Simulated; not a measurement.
## I(V) of Pt(100) / 5.5 Å vacuum / Fe(100)

Do two unlike metals across vacuum rectify? Test case: Pt(100) / 5.5 Å vacuum / Fe(100).

Main program and level: unnamed code; plane-wave DFT, PBE, PAW files, collinear spin; density and current solved under bias between two reservoirs (Landauer), atoms on ideal sites.

### 1. The starting structure

The cell holds 29 atoms: 13 Pt and 16 Fe. Its edges and angles: a = 2.773 Å, b = 2.773 Å, c = 66.002 Å, α = 90.0°, β = 90.0°, γ = 90.0°. It derives from Pt and Fe. Regions: left lead, 13 atoms (13 Pt); right lead, 16 atoms (16 Fe). Vacuum lies along c.

### 2. Under bias

The density is solved on a 7×7 mesh with one point along the slab's normal, since vacuum closes the cell; the transmission takes a finer 16×16 mesh, because tunnelling weighs small parts of the zone. The current is taken at 300 K, and the energy step of 0.036 eV resolves that Fermi function; the density is filled with the wider smearing of 0.1 eV, which the coarser mesh needs. The outer part of each lead acts as a reservoir. Both signs of the bias are run because the two electrodes differ.

input.yaml

```yaml
crystal:
  lattice:
    - [2.7731313745, 0.0, 0.0]
    - [0.0, 2.7731313745, 0.0]
    - [0.0, 0.0, 66.0016048906]
  atoms:
    - { symbol: Pt, position: [0.0, 0.0, 0.1060580271] }
    - { symbol: Pt, position: [0.5, 0.5, 0.1357679107] }
    - { symbol: Pt, position: [0.0, 0.0, 0.1654777943] }
    - { symbol: Pt, position: [0.5, 0.5, 0.195187678] }
    - { symbol: Pt, position: [0.0, 0.0, 0.2248975616] }
    - { symbol: Pt, position: [0.5, 0.5, 0.2546074452] }
    - { symbol: Pt, position: [0.0, 0.0, 0.2843173288] }
    - { symbol: Pt, position: [0.5, 0.5, 0.3140272124] }
    - { symbol: Pt, position: [0.0, 0.0, 0.3437370961] }
    - { symbol: Pt, position: [0.5, 0.5, 0.3734469797] }
    - { symbol: Pt, position: [0.0, 0.0, 0.4031568633] }
    - { symbol: Pt, position: [0.5, 0.5, 0.4328667469] }
    - { symbol: Pt, position: [0.0, 0.0, 0.4625766305] }
    - { symbol: Fe, position: [0.0, 0.0, 0.5459079375], spin: 3.0 }
    - { symbol: Fe, position: [0.5, 0.5, 0.5691102066], spin: 3.0 }
    - { symbol: Fe, position: [0.0, 0.0, 0.5923124756], spin: 3.0 }
    - { symbol: Fe, position: [0.5, 0.5, 0.6155147446], spin: 3.0 }
    - { symbol: Fe, position: [0.0, 0.0, 0.6387170136], spin: 3.0 }
    - { symbol: Fe, position: [0.5, 0.5, 0.6619192827], spin: 3.0 }
    - { symbol: Fe, position: [0.0, 0.0, 0.6851215517], spin: 3.0 }
    - { symbol: Fe, position: [0.5, 0.5, 0.7083238207], spin: 3.0 }
    - { symbol: Fe, position: [0.0, 0.0, 0.7315260897], spin: 3.0 }
    - { symbol: Fe, position: [0.5, 0.5, 0.7547283588], spin: 3.0 }
    - { symbol: Fe, position: [0.0, 0.0, 0.7779306278], spin: 3.0 }
    - { symbol: Fe, position: [0.5, 0.5, 0.8011328968], spin: 3.0 }
    - { symbol: Fe, position: [0.0, 0.0, 0.8243351658], spin: 3.0 }
    - { symbol: Fe, position: [0.5, 0.5, 0.8475374349], spin: 3.0 }
    - { symbol: Fe, position: [0.0, 0.0, 0.8707397039], spin: 3.0 }
    - { symbol: Fe, position: [0.5, 0.5, 0.8939419729], spin: 3.0 }
magnetization:
  spin_polarized: true
kpoints:
  mp_grid: { grid: [7, 7, 1] }
hamiltonian:
  xc: pbe
scf:
  occupations: { method: fermi_dirac, width: 0.1 }
  max_iter: 80
output:
  current_voltage:
    leads: [[5, 7], [20, 22]]
    bias: [0.3, -0.3, 0.6, -0.6]
    kmesh: [16, 16]
    de: 0.036
    electrode_ends: [12, 13]
  write_potential: true
  write_density: true
  volumetric_format: npy
  elf: true
```

Started as:

```console
dft run input.yaml --threads 4 --pin off --max-ram 15360MiB --backend cpu --events-out ev --progress --plain --runs-dir out
```

Numbers of over 12 decimals in the logs are rounded to 6 here.

The log of the run:

```text
Engine: dft, aarch64-unknown-linux-gnu
Pseudopotentials: kind: paw
Pseudopotential: Pt, paw, valence charge 18, recommended cutoff 420 eV (normal), Pt.paw
Pseudopotential: Fe, paw, valence charge 16, recommended cutoff 420 eV (normal), Fe.paw
Functional definition: PBE
  parameter kappa = 0.804
  parameter beta = 0.066725
  exchange = pbe_x(kappa = kappa, mu = beta*pi^2/3)
  correlation = pbe_c(beta = beta)
Crystal: 29 atoms, lattice volume = 507.569 Å³
Basis set: ecut = 420 eV, 10105 PW (Γ)
Bands: 323, of which v1, the nominal top of the filled ones, is band 245 counted from 1 (244 counted from 0)
Symmetry: 8 space group operations
Space group: P4mm (ITA 99), of the structure as read, at distance tolerance 8.0e-5 Å
Magnetic group: BNS 99.163 (UNI 823), of the structure as read, at distance tolerance 8.0e-5 Å
k-points: 10 of 49
Non-local potential: Pt, projectors of the file, l = 0: 3, l = 1: 2, l = 2: 2, l = 3: 1
Non-local potential: Fe, projectors of the file, l = 0: 3, l = 1: 2, l = 2: 3, l = 3: 1
PAW form: soft (Blöchl's): semilocal exchange-correlation on the pseudo side does not see the compensation charge
PAW one-centre angular grid: Pt, 590 points (default); XC on 64 Gauss nodes
PAW one-centre angular grid: Fe, 590 points (default); XC on 64 Gauss nodes
Starting moments: Σ|m| = 48 μB on 16 of 29 sites
Initial wavefunctions: pseudopotential atomic-orbital guess
Functional: x = pbe(κ = 0.804, μ = 0.219515), c = pbe(β = 0.066725)
SCF iter   1: F=—  HF=-234489.859017 eV  |F-HF|=—  |Δ(HF+E_count)|=         —  Δρ=8.28e-2 (↑6.62e-2 ↓8.28e-2)  dr2=1.93e4  dr2_m=6.02e0  M=35.449 μB ∫|m|=36.056 μB  β_m=0.30  ethr=3.10e-3  ⟨swp⟩=7.2  Hψ=26450  notcnv=0  defer=247
Mixer restart at iter 1: flushing history
preconditioner: auto → LDOS  [metal: Δε(μ)=0.001 eV  Ē_g=7.598 eV  σ=0.100 eV  W_gap=0.00  n_scr=180 (ndim 8)  ℏωp=26.5 eV  f_vac=0.213  D(μ)=32.27/eV (n_scr^D=374)]
spin=Collinear: LDOS preconditioning applied to the charge; magnetization (m = ρ↑ − ρ↓) channel mixes plain (no charge-response kernel on spin).
SCF iter   2: F=—  HF=-234471.033625 eV  |F-HF|=—  |Δ(HF+E_count)|=    1.88e1  Δρ=4.51e-2 (↑4.34e-2 ↓4.51e-2)  dr2=4.66e3  dr2_m=6.99e-1  M=39.385 μB ∫|m|=40.352 μB  β_m=0.35  ethr=3.10e-3  ⟨swp⟩=2.5  Hψ=12279  notcnv=0  defer=687
SCF iter   3: F=—  HF=-234478.766976 eV  |F-HF|=—  |Δ(HF+E_count)|=    7.73e0  Δρ=1.45e-2 (↑1.23e-2 ↓1.45e-2)  dr2=1.35e2  dr2_m=5.99e-1  M=39.286 μB ∫|m|=40.619 μB  β_m=0.35  ethr=3.10e-3  ⟨swp⟩=2.9  Hψ=10272  notcnv=0  defer=695
SCF iter   4: F=—  HF=-234481.211244 eV  |F-HF|=—  |Δ(HF+E_count)|=    2.44e0  Δρ=9.69e-3 (↑9.01e-3 ↓9.69e-3)  dr2=4.97e1  dr2_m=2.71e-1  M=38.994 μB ∫|m|=40.456 μB  β_m=0.47  ethr=3.10e-3  ⟨swp⟩=1.6  Hψ=7630  notcnv=0  defer=693
SCF iter   5: F=—  HF=-234482.369976 eV  |F-HF|=—  |Δ(HF+E_count)|=    1.16e0  Δρ=5.54e-3 (↑5.54e-3 ↓3.96e-3)  dr2=4.06e-1  dr2_m=6.84e-2  M=38.587 μB ∫|m|=40.202 μB  β_m=0.49  ethr=3.10e-3  ⟨swp⟩=2.0  Hψ=7026  notcnv=0  defer=710
SCF iter   6: F=—  HF=-234482.683133 eV  |F-HF|=—  |Δ(HF+E_count)|=   3.13e-1  Δρ=2.02e-3 (↑2.02e-3 ↓1.74e-3)  dr2=1.12e0  dr2_m=7.85e-3  M=38.556 μB ∫|m|=40.290 μB  β_m=0.49  ethr=8.29e-5  ⟨swp⟩=2.5  Hψ=10363  notcnv=0  defer=715
SCF iter   7: F=—  HF=-234482.709602 eV  |F-HF|=—  |Δ(HF+E_count)|=   2.65e-2  Δρ=1.62e-3 (↑1.62e-3 ↓9.41e-4)  dr2=1.80e-1  dr2_m=5.50e-3  M=38.574 μB ∫|m|=40.328 μB  β_m=0.74  ethr=8.29e-5  ⟨swp⟩=1.6  Hψ=7475  notcnv=0  defer=716
SCF iter   8: F=—  HF=-234482.727789 eV  |F-HF|=—  |Δ(HF+E_count)|=   1.82e-2  Δρ=5.94e-4 (↑5.94e-4 ↓5.29e-4)  dr2=5.99e-2  dr2_m=1.64e-4  M=38.567 μB ∫|m|=40.357 μB  β_m=0.61  ethr=3.67e-5  ⟨swp⟩=1.3  Hψ=6692  notcnv=0  defer=722
SCF iter   9: F=—  HF=-234482.726669 eV  |F-HF|=—  |Δ(HF+E_count)|=   1.12e-3  Δρ=2.48e-4 (↑2.48e-4 ↓2.00e-4)  dr2=2.67e-2  dr2_m=3.80e-5  M=38.564 μB ∫|m|=40.371 μB  β_m=0.59  ethr=1.22e-5  ⟨swp⟩=1.5  Hψ=7122  notcnv=0  defer=723
SCF iter  10: F=—  HF=-234482.726687 eV  |F-HF|=—  |Δ(HF+E_count)|=   1.70e-5  Δρ=2.71e-4 (↑2.71e-4 ↓1.33e-4)  dr2=1.36e-2  dr2_m=1.54e-4  M=38.543 μB ∫|m|=40.353 μB  β_m=0.57  ethr=5.45e-6  ⟨swp⟩=1.4  Hψ=6856  notcnv=0  defer=723
SCF iter  11: F=—  HF=-234482.726703 eV  |F-HF|=—  |Δ(HF+E_count)|=   1.62e-5  Δρ=7.06e-5 (↑6.92e-5 ↓7.06e-5)  dr2=2.74e-4  dr2_m=3.62e-6  M=38.549 μB ∫|m|=40.357 μB  β_m=0.62  ethr=2.77e-6  ⟨swp⟩=1.4  Hψ=6756  notcnv=0  defer=723
SCF iter  12: F=—  HF=-234482.726712 eV  |F-HF|=—  |Δ(HF+E_count)|=   9.77e-6  Δρ=6.12e-5 (↑6.12e-5 ↓3.84e-5)  dr2=9.84e-5  dr2_m=3.87e-6  M=38.546 μB ∫|m|=40.355 μB  β_m=0.61  ethr=5.58e-8  ⟨swp⟩=2.0  Hψ=8072  notcnv=0  defer=723
SCF iter  13: F=—  HF=-234482.726711 eV  |F-HF|=—  |Δ(HF+E_count)|=   1.32e-6  Δρ=2.28e-5 (↑1.93e-5 ↓2.28e-5)  dr2=1.11e-4  dr2_m=5.59e-7  M=38.546 μB ∫|m|=40.356 μB  β_m=0.64  ethr=2.01e-8  ⟨swp⟩=1.6  Hψ=7130  notcnv=0  defer=723
SCF iter  14: F=—  HF=-234482.726714 eV  |F-HF|=—  |Δ(HF+E_count)|=   2.81e-6  Δρ=2.65e-5 (↑2.65e-5 ↓1.53e-5)  dr2=1.07e-5  dr2_m=6.20e-7  M=38.545 μB ∫|m|=40.355 μB  β_m=0.56  ethr=2.01e-8  ⟨swp⟩=1.2  Hψ=6668  notcnv=0  defer=723
SCF iter  15: F=—  HF=-234482.726714 eV  |F-HF|=—  |Δ(HF+E_count)|=   2.74e-7  Δρ=8.17e-6 (↑8.17e-6 ↓5.91e-6)  dr2=2.03e-6  dr2_m=4.59e-8  M=38.546 μB ∫|m|=40.355 μB  β_m=0.55  ethr=2.19e-9  ⟨swp⟩=2.1  Hψ=8710  notcnv=0  defer=723
SCF iter  16: F=—  HF=-234482.726714 eV  |F-HF|=—  |Δ(HF+E_count)|=   2.63e-8  Δρ=5.17e-6 (↑5.17e-6 ↓2.84e-6)  dr2=2.09e-6  dr2_m=2.66e-8  M=38.546 μB ∫|m|=40.355 μB  β_m=0.57  ethr=4.14e-10  ⟨swp⟩=2.0  Hψ=8365  notcnv=0  defer=723
SCF iter  17: F=—  HF=-234482.726714 eV  |F-HF|=—  |Δ(HF+E_count)|=   6.78e-9  Δρ=2.32e-6 (↑2.32e-6 ↓1.68e-6)  dr2=1.45e-7  dr2_m=8.97e-9  M=38.545 μB ∫|m|=40.355 μB  β_m=0.58  ethr=4.14e-10  ⟨swp⟩=1.3  Hψ=6473  notcnv=0  defer=723
SCF iter  18: F=—  HF=-234482.726714 eV  |F-HF|=—  |Δ(HF+E_count)|=   1.51e-9  Δρ=1.29e-6 (↑1.29e-6 ↓9.34e-7)  dr2=4.41e-8  dr2_m=3.31e-9  M=38.545 μB ∫|m|=40.355 μB  β_m=0.61  ethr=2.97e-11  ⟨swp⟩=2.0  Hψ=8711  notcnv=0  defer=723
SCF iter  19: F=—  HF=-234482.726714 eV  |F-HF|=—  |Δ(HF+E_count)|=   6.17e-9  Δρ=1.57e-6 (↑1.57e-6 ↓1.09e-6)  dr2=1.77e-7  dr2_m=1.98e-9  M=38.545 μB ∫|m|=40.355 μB  β_m=0.48  ethr=9.01e-12  ⟨swp⟩=2.4  Hψ=8976  notcnv=0  defer=723
SCF iter  20: F=-234482.726714 eV  HF=-234482.726714 eV  |F-HF|=4.94e-8  |Δ(HF+E_count)|=   2.88e-9  Δρ=6.17e-7 (↑6.17e-7 ↓4.34e-7)  dr2=5.03e-8  dr2_m=9.97e-10  M=38.545 μB ∫|m|=40.355 μB  ethr=9.01e-12  ⟨swp⟩=12.9  Hψ=31414  notcnv=0
SCF 1 converged in 20 iterations: F = -234482.726714 eV  dr2 = 5.03e-8
  greatest PAW one-centre occupation: 1.003 electrons in one spin orbital (limit 2), on the Fe atom at site 13 (counted from 0), in its partial waves of l = 1
bias +0 V, iteration  1: dr2 2.68e-1 eV, mean Fermi level 14.5387 eV
bias +0 V, iteration  2: dr2 1.58e-1 eV, mean Fermi level 14.5394 eV
bias +0 V, iteration  3: dr2 3.21e-2 eV, mean Fermi level 14.5401 eV
bias +0 V, iteration  4: dr2 4.65e-3 eV, mean Fermi level 14.5408 eV
bias +0 V, iteration  5: dr2 3.38e-3 eV, mean Fermi level 14.5415 eV
bias +0 V, iteration  6: dr2 7.55e-4 eV, mean Fermi level 14.5412 eV
bias +0 V, iteration  7: dr2 8.97e-5 eV, mean Fermi level 14.5410 eV
bias +0 V, iteration  8: dr2 4.26e-5 eV, mean Fermi level 14.5412 eV
bias +0 V, iteration  9: dr2 1.16e-4 eV, mean Fermi level 14.5408 eV
bias +0 V, iteration 10: dr2 2.41e-5 eV, mean Fermi level 14.5411 eV
bias +0 V, iteration 11: dr2 3.79e-6 eV, mean Fermi level 14.5409 eV
bias +0 V, iteration 12: dr2 1.22e-6 eV, mean Fermi level 14.5410 eV
bias +0 V, iteration 13: dr2 8.63e-7 eV, mean Fermi level 14.5410 eV
bias +0 V, iteration 14: dr2 7.45e-7 eV, mean Fermi level 14.5410 eV
bias +0 V, iteration 15: dr2 1.58e-7 eV, mean Fermi level 14.5410 eV
bias +0 V, iteration 16: dr2 8.05e-9 eV, mean Fermi level 14.5410 eV
bias +0.3 V, iteration  1: dr2 7.79e2 eV, mean Fermi level 14.5310 eV
bias +0.3 V, iteration  2: dr2 2.83e2 eV, mean Fermi level 14.5339 eV
bias +0.3 V, iteration  3: dr2 1.37e0 eV, mean Fermi level 14.5414 eV
bias +0.3 V, iteration  4: dr2 1.24e0 eV, mean Fermi level 14.5487 eV
bias +0.3 V, iteration  5: dr2 1.30e0 eV, mean Fermi level 14.5225 eV
bias +0.3 V, iteration  6: dr2 5.17e-2 eV, mean Fermi level 14.5384 eV
bias +0.3 V, iteration  7: dr2 7.27e-2 eV, mean Fermi level 14.5362 eV
bias +0.3 V, iteration  8: dr2 9.49e-3 eV, mean Fermi level 14.5393 eV
bias +0.3 V, iteration  9: dr2 9.52e-4 eV, mean Fermi level 14.5383 eV
bias +0.3 V, iteration 10: dr2 2.51e-3 eV, mean Fermi level 14.5395 eV
bias +0.3 V, iteration 11: dr2 2.32e-4 eV, mean Fermi level 14.5391 eV
bias +0.3 V, iteration 12: dr2 1.79e-5 eV, mean Fermi level 14.5391 eV
bias +0.3 V, iteration 13: dr2 1.32e-5 eV, mean Fermi level 14.5391 eV
bias +0.3 V, iteration 14: dr2 1.71e-6 eV, mean Fermi level 14.5391 eV
bias +0.3 V, iteration 15: dr2 4.73e-7 eV, mean Fermi level 14.5391 eV
bias +0.3 V, iteration 16: dr2 2.81e-7 eV, mean Fermi level 14.5391 eV
bias +0.3 V, iteration 17: dr2 5.60e-7 eV, mean Fermi level 14.5391 eV
bias +0.3 V, iteration 18: dr2 3.07e-7 eV, mean Fermi level 14.5391 eV
bias +0.3 V, iteration 19: dr2 2.21e-7 eV, mean Fermi level 14.5391 eV
bias +0.3 V, iteration 20: dr2 3.37e-8 eV, mean Fermi level 14.5391 eV
bias -0.3 V, iteration  1: dr2 1.43e-3 eV, mean Fermi level 14.5428 eV
bias -0.3 V, iteration  2: dr2 2.17e-4 eV, mean Fermi level 14.5423 eV
bias -0.3 V, iteration  3: dr2 2.79e-5 eV, mean Fermi level 14.5422 eV
bias -0.3 V, iteration  4: dr2 3.04e-5 eV, mean Fermi level 14.5420 eV
bias -0.3 V, iteration  5: dr2 1.55e-5 eV, mean Fermi level 14.5422 eV
bias -0.3 V, iteration  6: dr2 1.27e-6 eV, mean Fermi level 14.5421 eV
bias -0.3 V, iteration  7: dr2 7.45e-7 eV, mean Fermi level 14.5421 eV
bias -0.3 V, iteration  8: dr2 2.42e-7 eV, mean Fermi level 14.5421 eV
bias -0.3 V, iteration  9: dr2 1.99e-8 eV, mean Fermi level 14.5421 eV
bias +0.6 V, iteration  1: dr2 1.44e-2 eV, mean Fermi level 14.5383 eV
bias +0.6 V, iteration  2: dr2 7.18e-3 eV, mean Fermi level 14.5373 eV
bias +0.6 V, iteration  3: dr2 1.37e-3 eV, mean Fermi level 14.5362 eV
bias +0.6 V, iteration  4: dr2 2.09e-3 eV, mean Fermi level 14.5367 eV
bias +0.6 V, iteration  5: dr2 2.51e-3 eV, mean Fermi level 14.5356 eV
bias +0.6 V, iteration  6: dr2 3.20e-4 eV, mean Fermi level 14.5362 eV
bias +0.6 V, iteration  7: dr2 1.49e-4 eV, mean Fermi level 14.5364 eV
bias +0.6 V, iteration  8: dr2 1.22e-4 eV, mean Fermi level 14.5364 eV
bias +0.6 V, iteration  9: dr2 2.63e-5 eV, mean Fermi level 14.5363 eV
bias +0.6 V, iteration 10: dr2 3.21e-7 eV, mean Fermi level 14.5362 eV
bias +0.6 V, iteration 11: dr2 1.02e-6 eV, mean Fermi level 14.5362 eV
bias +0.6 V, iteration 12: dr2 5.02e-7 eV, mean Fermi level 14.5362 eV
bias +0.6 V, iteration 13: dr2 4.42e-7 eV, mean Fermi level 14.5362 eV
bias +0.6 V, iteration 14: dr2 5.46e-8 eV, mean Fermi level 14.5362 eV
bias -0.6 V, iteration  1: dr2 4.46e-2 eV, mean Fermi level 14.5454 eV
bias -0.6 V, iteration  2: dr2 6.32e-3 eV, mean Fermi level 14.5439 eV
bias -0.6 V, iteration  3: dr2 8.87e-4 eV, mean Fermi level 14.5433 eV
bias -0.6 V, iteration  4: dr2 1.09e-3 eV, mean Fermi level 14.5430 eV
bias -0.6 V, iteration  5: dr2 2.69e-4 eV, mean Fermi level 14.5428 eV
bias -0.6 V, iteration  6: dr2 8.26e-6 eV, mean Fermi level 14.5429 eV
bias -0.6 V, iteration  7: dr2 3.34e-5 eV, mean Fermi level 14.5430 eV
bias -0.6 V, iteration  8: dr2 3.18e-6 eV, mean Fermi level 14.5428 eV
bias -0.6 V, iteration  9: dr2 1.95e-6 eV, mean Fermi level 14.5429 eV
bias -0.6 V, iteration 10: dr2 1.12e-6 eV, mean Fermi level 14.5429 eV
bias -0.6 V, iteration 11: dr2 4.01e-7 eV, mean Fermi level 14.5428 eV
bias -0.6 V, iteration 12: dr2 1.70e-7 eV, mean Fermi level 14.5429 eV
bias -0.6 V, iteration 13: dr2 3.82e-8 eV, mean Fermi level 14.5429 eV
transmission: 342 of 3420 steps passed
transmission: 684 of 3420 steps passed
[...]
transmission: 3510 of 3510 steps passed
WARN: The output density's exchange-correlation potential varies sharply where the density is thin. Do not read a vacuum level from v_tot or v_xc, or from such a field of the output density. On a cell that repeats whose density bears no net charge and no dipole along the vacuum's axis use v_es (v_loc + v_h of the components); under efield.dipole_correction with no amplitude use v_es + v_field, which holds any externa [...]
SCF converged after 20 iterations
Magnetization: 38.5448 μB (264.2724 up, 225.7276 down)
Absolute magnetization: 40.3556 μB (∫|ρ↑−ρ↓|, with the PAW one-centre terms)
Spin contamination: 1.8280 ħ² per cell (⟨S²⟩ above its minimum at these occupations)
Per-site moments (μB) at R_I (Å): [(2.189402868161499e-5, 1.143917), (6.143603367871869e-6, 1.143917), (1.004755026735252e-5, 1.143917), (3.260229607068017e-5, 1.143917), (-1.58434282397157e-5, 1.143917), (1.855684492615126e-5, 1.143917), (3.4826935655939806e-5, 1.143917), (-3.0177672868927798e-5, 1.143917), (3.6070092455781846e-5, 1.143917), (-2.2540697596264294e-5, 1.143917), (8.18332803804678e-6, 1.143917), (0.000 [...]
Free energy (F): -234482.726714 eV
Harris-Foulkes:  -234482.726714 eV  (|F-HF|=4.94e-8)
Internal energy: -234481.425092 eV  (E = F + TS)
E sigma→0 (E₀):  -234482.075903 eV
Entropy (-TS):   -1.301622 eV (-44.884 meV/atom)
Fermi energy:    14.534340 eV
--- Per-component energies (eV) ---
  E_band       = -8124.890731
  E_kinetic    = 13876.318988
  E_local      = -937593.950637  (includes V_loc(G=0)·N_el)
  E_nonlocal   = 6119.223383
  E_hartree    = 462188.871214
  E_xc         = -5278.313629
  E_vxc        = -6350.599013  (∫ρ·V_xc dr)
  E_paw        = -144776.587096  (= ΣΔE_a)
  E_vpaw       = -8553.609006  (= ΣTr[D̂ρ^β])
  E_aug_tail   = 0.014829  (compensation charges beyond the density's cutoff)
  E_ewald      = 370982.997855
  E_smearing   = -1.301622  (= −TS)
  E_closure    = 0.000000  (closes the sum)
  Σ components = -234482.726714   (vs F -234482.726714, Δ=0.00e0)
--- Band table (eV; the first three rows and the last of 20) ---
  k-point 0 ↑: bands = [... 241 lower, 13.5681, 13.5707, 13.5772, 13.6075, 13.6075, 13.6169, 13.6457, 13.6914, ... 74 higher]
  k-point 1 ↑: bands = [... 241 lower, 13.4471, 13.4865, 13.4893, 13.5047, 13.5151, 13.5157, 13.5328, 13.5422, ... 74 higher]
  k-point 2 ↑: bands = [... 241 lower, 13.3507, 13.3730, 13.4269, 13.4855, 13.5028, 13.5481, 13.5507, 13.5522, ... 74 higher]
  k-point 9 ↓: bands = [... 241 lower, 16.4321, 16.4495, 16.4531, 16.4755, 16.5038, 16.5255, 16.5616, 16.5732, ... 74 higher]
--- Current–voltage curve ---
  leads      : [5, 7] from 7.00 to 30.53 and [20, 22] from 36.03 to 59.00 Å, reservoirs outside 21.97 and 44.38
  electrodes : end at 30.53 and 36.03 Å
  density    : 344 bands, filled at a thermal energy of 1.000e-1 eV; current at 300 K
  bias (V)   current (A)   every other point   every other energy   edges, levels   drop (V)   electrons moved   misfit (meV)   iterations
        +0      0.0000e0            0.0000e0             0.0000e0        0.0000e0     +0.000            0.00e0           36.2   16
      +0.3     4.9486e-7           3.8725e-7            4.9370e-7       8.4230e-9     +0.298           4.33e-3           36.2   20
      -0.3    -5.0720e-7          -3.6293e-7           -5.1014e-7       1.2192e-9     -0.298          -4.61e-3           36.4   9
      +0.6     1.3885e-6           9.5961e-7            1.3823e-6       3.4546e-9     +0.595           8.10e-3           36.5   14
      -0.6    -8.6391e-7          -6.8783e-7           -8.6351e-7       4.1856e-9     -0.596          -9.33e-3           36.5   13
  At 0 V the conductance is 1.6487e-6 S, 2.1439e13 S/m².
```

Wall time 78 min (4 threads of Arm Neoverse V1, shared host); peak memory 6.1 GiB.

Reading the cycles: dr2 is the Hartree energy of the density residual (eV), the measure of convergence; HF is the Harris–Foulkes estimate of the energy, which meets the free energy F at convergence.

Numbers from this step:

```
free energy                 : -234482.7267 eV
energy at zero smearing     : -234482.0759 eV
Fermi energy                : 14.53 eV
magnetization               : 38.54 μB
absolute magnetization      : 40.36 μB
conductance at 0 V          : 2.14e13 S/m²
conductance at 0 V per cell : 0.02128 G₀
current at 0.3 V            : 4.95e-7 A
voltage drop at 0.3 V       : 0.2982 V
current at -0.3 V           : -5.07e-7 A
voltage drop at -0.3 V      : -0.2981 V
current at 0.6 V            : 1.39e-6 A
voltage drop at 0.6 V       : 0.5952 V
current at -0.6 V           : -8.64e-7 A
voltage drop at -0.6 V      : -0.5961 V
cell area                   : 7.690 Å²
```

Cell area 7.690 Å². Current through one cell against bias:

| bias (V) | I (μA) | current ampere up (μA) | current_ampere down (μA) |
| --- | --- | --- | --- |
| -0.600 | -0.864 | -0.466 | -0.398 |
| -0.300 | -0.507 | -0.247 | -0.260 |
| 0.000 | 0 | 0 | 0 |
| 0.300 | 0.495 | 0.309 | 0.186 |
| 0.600 | 1.39 | 0.657 | 0.731 |

Curves for up to five of the biases; the window between the two Fermi levels is ±V/2. Table of transmission per spin, zone mean, spin up by energy, zero at the mean Fermi level; read off at these points:

| energy (eV) | 0 V | 0.3 V | -0.3 V | 0.6 V | -0.6 V |
| --- | --- | --- | --- | --- | --- |
| -0.576 | - | - | - | 0.0286 | 0.0135 |
| -0.504 | - | - | - | 0.0273 | 0.0202 |
| -0.468 | - | - | - | 0.0271 | 0.0198 |
| -0.396 | - | 0.0251 | 0.0207 | 0.0343 | 0.0167 |
| -0.360 | - | 0.0256 | 0.0248 | 0.0273 | 0.0166 |
| -0.288 | 0.0204 | 0.0248 | 0.0217 | 0.0289 | 0.0182 |
| -0.216 | 0.0277 | 0.0245 | 0.0195 | 0.0279 | 0.0178 |
| -0.180 | 0.0282 | 0.0240 | 0.0201 | 0.0270 | 0.0188 |
| -0.108 | 0.0234 | 0.0248 | 0.0206 | 0.0270 | 0.0191 |
| -0.072 | 0.0223 | 0.0307 | 0.0201 | 0.0268 | 0.0192 |
| 0.000 | 0.0237 | 0.0279 | 0.0215 | 0.0255 | 0.0200 |
| 0.072 | 0.0220 | 0.0243 | 0.0219 | 0.0327 | 0.0208 |
| 0.108 | 0.0237 | 0.0254 | 0.0221 | 0.0338 | 0.0215 |
| 0.180 | 0.0239 | 0.0254 | 0.0228 | 0.0286 | 0.0214 |
| 0.216 | 0.0243 | 0.0244 | 0.0229 | 0.0268 | 0.0212 |
| 0.288 | 0.0248 | 0.0262 | 0.0236 | 0.0280 | 0.0228 |
| 0.360 | - | 0.0239 | 0.0243 | 0.0267 | 0.0237 |
| 0.396 | - | 0.0269 | 0.0249 | 0.0280 | 0.0243 |
| 0.468 | - | - | - | 0.0285 | 0.0252 |
| 0.504 | - | - | - | 0.0281 | 0.0249 |
| 0.576 | - | - | - | 0.0295 | 0.0270 |

(Continued in part 2 of 2.)

[Logs are printed without paths, hosts, clocks, repeated set-up lines and the standing remarks that a program may print on its own settings, such as how far it seeks lower states.]

[Hosts, paths, dates, database ids (printed as entryN), source tags and the programs' standing remarks are cut or masked in the printed files.]
